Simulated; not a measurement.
# SiC/BP/Cd: a contact from a semiconductor to a metal

Is SiC/BP/Cd a contact for electrons or for holes? The semiconductor is SiC zinc blende(111), undoped, with its far face capped by hydrogen, and the metal is Cd hcp(0001), with BP zinc blende(111) between them (whole bilayers). After relaxation the nearest pair at the metal is Cd–B at 2.79 Å, at a slant. The common net has a side of 3.097 Å, which strains the semiconductor by +0.0 %, the layer between by -3.7 % and the metal by +2.2 %, against typed lattice constants near PBE's. The first steps treat the bulk crystals alone.

Program: an electronic-structure code. Level of theory: PBE DFT, plane waves, PAW files, in the first sound run; inputs show where later runs differ. Results are calculated unless marked as measured.

### 1. Starting point

The structure is cubic, space group F-43m (No. 216). The conventional cell has a = 4.380 Å, b = 4.380 Å, c = 4.380 Å, α = 90.00°, β = 90.00°, γ = 90.00°. Si has 4 C at 1.90 Å nearest. Nearest to C lie 4 Si at 1.90 Å. Farther neighbours are not listed.

### 2. Layer spacing of the electrode, 6 atoms, electrode SiC zinc blende(111)

The electrode is held to the junction's net and relaxed along the normal; its spacing is used for the ideal lead layers.

input.yaml

```yaml
crystal:
  lattice:
    - [3.097, 0.0, 0.0]
    - [-1.5485, 2.6820806755, 0.0]
    - [0.0, 0.0, 7.5866014998]
  atoms:
    - { symbol: Si, position: [0.0, 0.0, 0.0] }
    - { symbol: C, position: [0.0, 0.0, 0.25] }
    - { symbol: Si, position: [0.3333333333, 0.6666666667, 0.3333333333] }
    - { symbol: C, position: [0.3333333333, 0.6666666667, 0.5833333333] }
    - { symbol: Si, position: [0.6666666667, 0.3333333333, 0.6666666667] }
    - { symbol: C, position: [0.6666666667, 0.3333333333, 0.9166666667] }
kpoints:
  mp_grid: { grid: [12, 12, 4] }
scf:
  occupations: { method: fermi_dirac, width: 0.1 }
  max_iter: 150
hamiltonian:
  xc: pbe
relax:
  f_tol: 0.01
  max_steps: 40
  cell: { fix: [a, b, angles] }
```

Started as:

```
dft run input.yaml --threads 4 --pin off --max-ram 16384MiB --backend cpu --events-out ev --progress --plain --runs-dir out
```

Numbers of over 12 decimals in the logs are rounded to 6 here.

The log of the run:

```text
Engine: dft, aarch64-unknown-linux-gnu
Pseudopotentials: kind: paw
Pseudopotential: Si, paw, valence charge 4, recommended cutoff 420 eV (normal), Si.paw
Pseudopotential: C, paw, valence charge 4, recommended cutoff 420 eV (normal), C.paw
Functional definition: PBE
  parameter kappa = 0.804
  parameter beta = 0.066725
  exchange = pbe_x(kappa = kappa, mu = beta*pi^2/3)
  correlation = pbe_c(beta = beta)
Crystal: 6 atoms, lattice volume = 63.017 Å³
Basis set: ecut = 420 eV, 1225 PW (Γ), exchange–correlation on 48×48×108 points (8 copies of the dense FFT grid, shifted against one another)
Bands: 18, of which v1, the nominal top of the filled ones, is band 12 counted from 1 (11 counted from 0)
Symmetry: 18 space group operations
Space group: R3m (ITA 160), of the structure as read, at distance tolerance 4.0e-5 Å
k-points: 69 of 576 (time reversal used)
Non-local potential: Si, projectors of the file, l = 0: 2, l = 1: 2, l = 2: 2
Non-local potential: C, projectors of the file, l = 0: 2, l = 1: 2, l = 2: 1
PAW form: soft (Blöchl's): semilocal exchange-correlation on the pseudo side does not see the compensation charge
PAW one-centre angular grid: Si, 110 points (default); XC on 64 Gauss nodes
PAW one-centre angular grid: C, 110 points (default); XC on 64 Gauss nodes
Initial density: superposition of atomic densities (neutral atoms: chi_scale 0, normalization atom), corrected by the library's trained network
Initial wavefunctions: pseudopotential atomic-orbital guess
Functional: x = pbe(κ = 0.804, μ = 0.219515), c = pbe(β = 0.066725)
SCF iter   1: F=—  HF=-2661.480583 eV  |F-HF|=—  |Δ(HF+E_count)|=         —  Δρ=2.38e-3  dr2=3.80e-3  ethr=1.77e-3  ⟨swp⟩=5.7  Hψ=7146  notcnv=0
preconditioner: auto → none  [insulator: Δε(μ)=1.348 eV  Ē_g=11.854 eV  σ=0.100 eV  W_gap=1.00  n_scr=4 (ndim 8)  ℏωp=22.9 eV  f_vac=0.000  D(μ)=0.00/eV (n_scr^D=0)  ε∞_Penn≈4.7]
SCF iter   2: F=—  HF=-2661.480514 eV  |F-HF|=—  |Δ(HF+E_count)|=   6.86e-5  Δρ=5.54e-4  dr2=5.85e-5  ethr=1.58e-5  ⟨swp⟩=2.3  Hψ=2590  notcnv=0
SCF iter   3: F=—  HF=-2661.480679 eV  |F-HF|=—  |Δ(HF+E_count)|=   1.65e-4  Δρ=2.58e-4  dr2=1.20e-5  ethr=2.44e-7  ⟨swp⟩=2.8  Hψ=1980  notcnv=0
iter 4 did not close the SCF: its close was put off for the readings that it lacked (scf_convergence_deferred on its scf_iter line)
SCF iter   4: F=-2661.480725 eV  HF=-2661.480725 eV  |F-HF|=1.88e-7  |Δ(HF+E_count)|=   4.61e-5  Δρ=1.36e-5  dr2=5.17e-8  ethr=5.01e-8  ⟨swp⟩=2.0  Hψ=1946  notcnv=0
iter 5 did not close the SCF: its close was put off for the readings that it lacked (scf_convergence_deferred on its scf_iter line)
SCF iter   5: F=-2661.480725 eV  HF=-2661.480725 eV  |F-HF|=7.41e-10  |Δ(HF+E_count)|=   2.12e-7  Δρ=1.49e-6  dr2=9.24e-10  ethr=2.16e-10  ⟨swp⟩=2.0  Hψ=1968  notcnv=0
SCF iter   6: F=-2661.480725 eV  HF=-2661.480725 eV  |F-HF|=3.09e-11  |Δ(HF+E_count)|=  8.72e-10  Δρ=2.40e-7  dr2=2.16e-11  ethr=3.85e-12  ⟨swp⟩=1.4  Hψ=3467  notcnv=0
SCF 1 converged in 6 iterations: F = -2661.480725 eV  dr2 = 2.16e-11
  greatest PAW one-centre occupation: 0.643 electrons in one spin orbital (limit 2), on the C atom at site 5 (counted from 0), in its partial waves of l = 0
relax step   1: F+E_penalty+E_count = -2661.48072521 eV  Δ(F+E_penalty+E_count) = +0.000e0 eV  max|allowed force component| = 6.019e-4 eV/Å  Δτ_max = 0.0000 Å  P = -0.028 GPa  Ω = 63.017 Å³  fix = [a, b, alpha, beta, gamma]  reactions: a -0.015, b -0.015 GPa  (6 SCF iters, dr2 threshold 1.00e-7 eV, accepted)
Crystal: 6 atoms, lattice volume = 63.013 Å³
Initial density: handed on by an earlier stage of this run
Initial wavefunctions: those handed on with the density
iter 1 solved again at ethr=1.37e-9 eV; its pass at ethr=3.10e-3 eV (dr2=3.29e-7 eV) is discarded
SCF iter   1: F=—  HF=-2661.480711 eV  |F-HF|=—  |Δ(HF+E_count)|=         —  Δρ=2.20e-5  dr2=3.34e-7  ethr=1.37e-9  ⟨swp⟩=2.7  Hψ=6870  notcnv=0
preconditioner: auto → none  [insulator: Δε(μ)=1.373 eV  Ē_g=11.864 eV  σ=0.100 eV  W_gap=1.00  n_scr=4 (ndim 8)  ℏωp=22.9 eV  f_vac=0.000  D(μ)=0.00/eV (n_scr^D=0)  ε∞_Penn≈4.7]
SCF iter   2: F=—  HF=-2661.480735 eV  |F-HF|=—  |Δ(HF+E_count)|=   2.39e-5  Δρ=5.92e-6  dr2=1.72e-8  ethr=1.37e-9  ⟨swp⟩=2.0  Hψ=2070  notcnv=0
iter 3 did not close the SCF: its close was put off for the readings that it lacked (scf_convergence_deferred on its scf_iter line)
SCF iter   3: F=-2661.480735 eV  HF=-2661.480735 eV  |F-HF|=8.64e-11  |Δ(HF+E_count)|=   4.45e-9  Δρ=1.91e-6  dr2=1.30e-9  ethr=7.19e-11  ⟨swp⟩=2.1  Hψ=2054  notcnv=0
iter 4 did not close the SCF: its close was put off for the readings that it lacked (scf_convergence_deferred on its scf_iter line)
SCF iter   4: F=-2661.480735 eV  HF=-2661.480735 eV  |F-HF|=1.64e-11  |Δ(HF+E_count)|=  2.50e-11  Δρ=3.09e-7  dr2=2.37e-11  ethr=5.40e-12  ⟨swp⟩=2.0  Hψ=2072  notcnv=0
iter 5 did not close the SCF: its close was put off for the readings that it lacked (scf_convergence_deferred on its scf_iter line)
SCF iter   5: F=-2661.480735 eV  HF=-2661.480735 eV  |F-HF|=9.09e-13  |Δ(HF+E_count)|=  1.86e-11  Δρ=2.91e-8  dr2=3.26e-13  ethr=1.00e-12  ⟨swp⟩=1.0  Hψ=1242  notcnv=0
iter 6 did not close the SCF: its close was put off for the readings that it lacked (scf_convergence_deferred on its scf_iter line)
SCF iter   6: F=-2661.480735 eV  HF=-2661.480735 eV  |F-HF|=4.55e-13  |Δ(HF+E_count)|=  4.55e-13  Δρ=5.73e-9  dr2=1.10e-14  ethr=1.00e-12  ⟨swp⟩=1.0  Hψ=1242  notcnv=0
SCF iter   7: F=-2661.480735 eV  HF=-2661.480735 eV  |F-HF|=0.00e0  |Δ(HF+E_count)|=  1.36e-12  Δρ=1.24e-9  dr2=7.56e-16  ethr=1.00e-12  ⟨swp⟩=1.0  Hψ=2760  notcnv=0
SCF 2 converged in 7 iterations: F = -2661.480735 eV  dr2 = 7.56e-16
relax step   2: F+E_penalty+E_count = -2661.48073472 eV  Δ(F+E_penalty+E_count) = -9.504e-6 eV  max|allowed force component| = 1.022e-3 eV/Å  Δτ_max = 0.0000 Å  P = -0.011 GPa  Ω = 63.013 Å³  energy of the carried Pulay correction = +8.637e-6 eV  fix = [a, b, alpha, beta, gamma]  reactions: a -0.010, b -0.010 GPa  (7 SCF iters, dr2 threshold 7.10e-9 eV, accepted)
Initial wavefunctions: pseudopotential atomic-orbital guess (no wavefunctions were taken with the density)
iter 1 solved again at ethr=7.88e-8 eV; its pass at ethr=3.10e-3 eV (dr2=1.89e-5 eV) is discarded
SCF iter   1: F=—  HF=-2661.480711 eV  |F-HF|=—  |Δ(HF+E_count)|=         —  Δρ=4.10e-6  dr2=4.73e-9  ethr=7.88e-8  ⟨swp⟩=3.0  Hψ=10492  notcnv=0
eigensolver tolerance schedule: the retry pair's looser diagonalisation over-reported the residual by 3996.91 of it (diagonalisation noise at 0.11 of the residual, at the tolerance the schedule requests for it); recorded, not acted on — ethr = c·dr2/N_el stays at c = 1.0e-1
SCF iter   2: F=—  HF=-2661.480735 eV  |F-HF|=—  |Δ(HF+E_count)|=   2.40e-5  Δρ=2.24e-6  dr2=1.79e-9  ethr=1.97e-11  ⟨swp⟩=3.0  Hψ=2815  notcnv=0
SCF iter   3: F=—  HF=-2661.480735 eV  |F-HF|=—  |Δ(HF+E_count)|=  2.13e-10  Δρ=1.44e-6  dr2=6.54e-10  ethr=7.44e-12  ⟨swp⟩=1.0  Hψ=1242  notcnv=0
SCF iter   4: F=—  HF=-2661.480735 eV  |F-HF|=—  |Δ(HF+E_count)|=  4.27e-11  Δρ=9.20e-7  dr2=2.44e-10  ethr=2.73e-12  ⟨swp⟩=1.0  Hψ=1242  notcnv=0
SCF iter   5: F=—  HF=-2661.480735 eV  |F-HF|=—  |Δ(HF+E_count)|=  1.82e-12  Δρ=7.00e-7  dr2=1.37e-10  ethr=1.02e-12  ⟨swp⟩=1.0  Hψ=1242  notcnv=0
SCF iter   6: F=—  HF=-2661.480735 eV  |F-HF|=—  |Δ(HF+E_count)|=  9.09e-13  Δρ=5.39e-7  dr2=8.16e-11  ethr=1.00e-12  ⟨swp⟩=1.0  Hψ=1242  notcnv=0
iter 7 did not close the SCF: its close was put off for the readings that it lacked (scf_convergence_deferred on its scf_iter line)
SCF iter   7: F=-2661.480735 eV  HF=-2661.480735 eV  |F-HF|=1.82e-12  |Δ(HF+E_count)|=  9.09e-13  Δρ=2.86e-7  dr2=2.31e-11  ethr=1.00e-12  ⟨swp⟩=1.0  Hψ=1242  notcnv=0
iter 8 did not close the SCF: its close was put off for the readings that it lacked (scf_convergence_deferred on its scf_iter line)
SCF iter   8: F=-2661.480735 eV  HF=-2661.480735 eV  |F-HF|=4.55e-13  |Δ(HF+E_count)|=  9.09e-13  Δρ=1.04e-7  dr2=3.04e-12  ethr=1.00e-12  ⟨swp⟩=1.0  Hψ=1242  notcnv=0
iter 9 did not close the SCF: its close was put off for the readings that it lacked (scf_convergence_deferred on its scf_iter line)
SCF iter   9: F=-2661.480735 eV  HF=-2661.480735 eV  |F-HF|=4.55e-13  |Δ(HF+E_count)|=  9.09e-13  Δρ=3.64e-8  dr2=3.63e-13  ethr=1.00e-12  ⟨swp⟩=1.0  Hψ=1242  notcnv=0
iter 10 did not close the SCF: its close was put off for the readings that it lacked (scf_convergence_deferred on its scf_iter line)
SCF iter  10: F=-2661.480735 eV  HF=-2661.480735 eV  |F-HF|=1.36e-12  |Δ(HF+E_count)|=  4.55e-13  Δρ=3.81e-10  dr2=8.67e-17  ethr=1.00e-12  ⟨swp⟩=1.0  Hψ=1242  notcnv=0
SCF iter  11: F=-2661.480735 eV  HF=-2661.480735 eV  |F-HF|=9.09e-13  |Δ(HF+E_count)|=  9.09e-13  Δρ=4.02e-10  dr2=8.26e-17  ethr=1.00e-12  ⟨swp⟩=1.0  Hψ=2766  notcnv=0
SCF 3 converged in 11 iterations: F = -2661.480735 eV  dr2 = 8.26e-17
relax step   3: F+E_penalty+E_count = -2661.48073472 eV  Δ(F+E_penalty+E_count) = +2.274e-12 eV  max|allowed force component| = 1.022e-3 eV/Å  Δτ_max = 0.0000 Å  P = -0.012 GPa  Ω = 63.013 Å³  fix = [a, b, alpha, beta, gamma]  reactions: a -0.011, b -0.011 GPa  stress off target by 1.37e-2 GPa on what of the cell is left free  SCF on the basis re-selected at this cell (its energy is not comparable with the rows above)  (11 SCF iters)
basis re-selected at this cell: Δ(F+E_penalty+E_count) = +2.274e-12 eV, ΔP = -0.000 GPa vs the last step (what re-selecting the basis moved, of the pressure what is left beyond the Pulay correction that the steps carried, after the strain that the cell walked since its last selection, with what the two solves' SCF thresholds leave and, on support functions, any second-order correction that the steps lacked; it is no  [...]
SCF converged after 11 iterations
Free energy (F): -2661.480735 eV
Harris-Foulkes:  -2661.480735 eV  (|F-HF|=9.09e-13)
Internal energy: -2661.480680 eV  (E = F + TS)
E sigma→0 (E₀):  -2661.480708 eV
Entropy (-TS):   -0.000054 eV (-0.009 meV/atom)
Fermi energy:    10.071551 eV
--- Per-component energies (eV) ---
  E_band       = 82.509951
  E_kinetic    = 404.742827
  E_local      = -315.956988  (includes V_loc(G=0)·N_el)
  E_nonlocal   = 154.990211
  E_hartree    = 96.611039
  E_xc         = -315.708293
  E_vxc        = -327.066085  (∫ρ·V_xc dr)
  E_paw        = -1836.062422  (= ΣΔE_a)
  E_vpaw       = -27.422126  (= ΣTr[D̂ρ^β])
  E_aug_tail   = 0.000034  (compensation charges beyond the density's cutoff)
  E_ewald      = -850.097088
  E_smearing   = -0.000054  (= −TS)
  E_closure    = 0.000000  (closes the sum)
  Σ components = -2661.480735   (vs F -2661.480735, Δ=0.00e0)
--- Forces (eV/Å), atoms counted from 1 ---
  atom   1  Si    -0.00000000     0.00000000     0.00102225
  atom   2  C      0.00000000    -0.00000000    -0.00102214
  atom   3  Si    -0.00000000     0.00000000     0.00102225
  atom   4  C      0.00000000    -0.00000000    -0.00102214
  atom   5  Si    -0.00000000     0.00000000     0.00102225
  atom   6  C      0.00000000    -0.00000000    -0.00102214
  max |Σ_I F_I| component: 3.54e-7 eV/Å
--- Stress (GPa, compression-positive) ---
       -0.010601       0.000000      -0.000000
        0.000000      -0.010601      -0.000000
       -0.000000      -0.000000      -0.013740
  P = ⅓ Tr σ = -0.0116 GPa (-0.116 kbar)
--- Relaxed structure (2 steps of the walk, 2 accepted, 1 SCFs on fresh bases) ---
  F+E_penalty+E_count = -2661.48073472 eV   max|allowed force component| = 1.022e-3 eV/Å   (the final SCF, on the basis selected at the relaxed cell)
  cell:  # Å, volume = 63.0125 Å³
    - [3.097000, 0, 0]
    - [-1.548500, 2.682081, 0]
    - [0, 0, 7.586017]
  atoms:
    - { symbol: Si, position: [0, 0, -3.873759538431512e-6] }
    - { symbol: C, position: [0, 0, 0.250004] }
    - { symbol: Si, position: [0.333333, 0.666667, 0.333329] }
    - { symbol: C, position: [0.333333, 0.666667, 0.583337] }
    - { symbol: Si, position: [0.666667, 0.333333, 0.666663] }
    - { symbol: C, position: [0.666667, 0.333333, 0.916671] }
```

Wall time 6.9 s (4 threads of Arm Neoverse V1, shared host); peak memory 0.43 GiB; 26 s of CPU time.

Little changed from the start: no atom moved by 0.005 Å and no cell edge by 0.1 %.

Numbers from this step:

| Quantity | Value |
| --- | --- |
| free energy | -2661.4807 eV |
| Fermi energy | 10.07 eV |
| pressure | -0.01165 GPa |

(Continued in part 2 of 6.)

[Logs are printed without paths, hosts, clocks, repeated set-up lines and the standing remarks that a program may print on its own settings, such as how far it seeks lower states.]

[Hosts, paths, dates, database ids (printed as entryN), source tags and the programs' standing remarks are cut or masked in the printed files.]
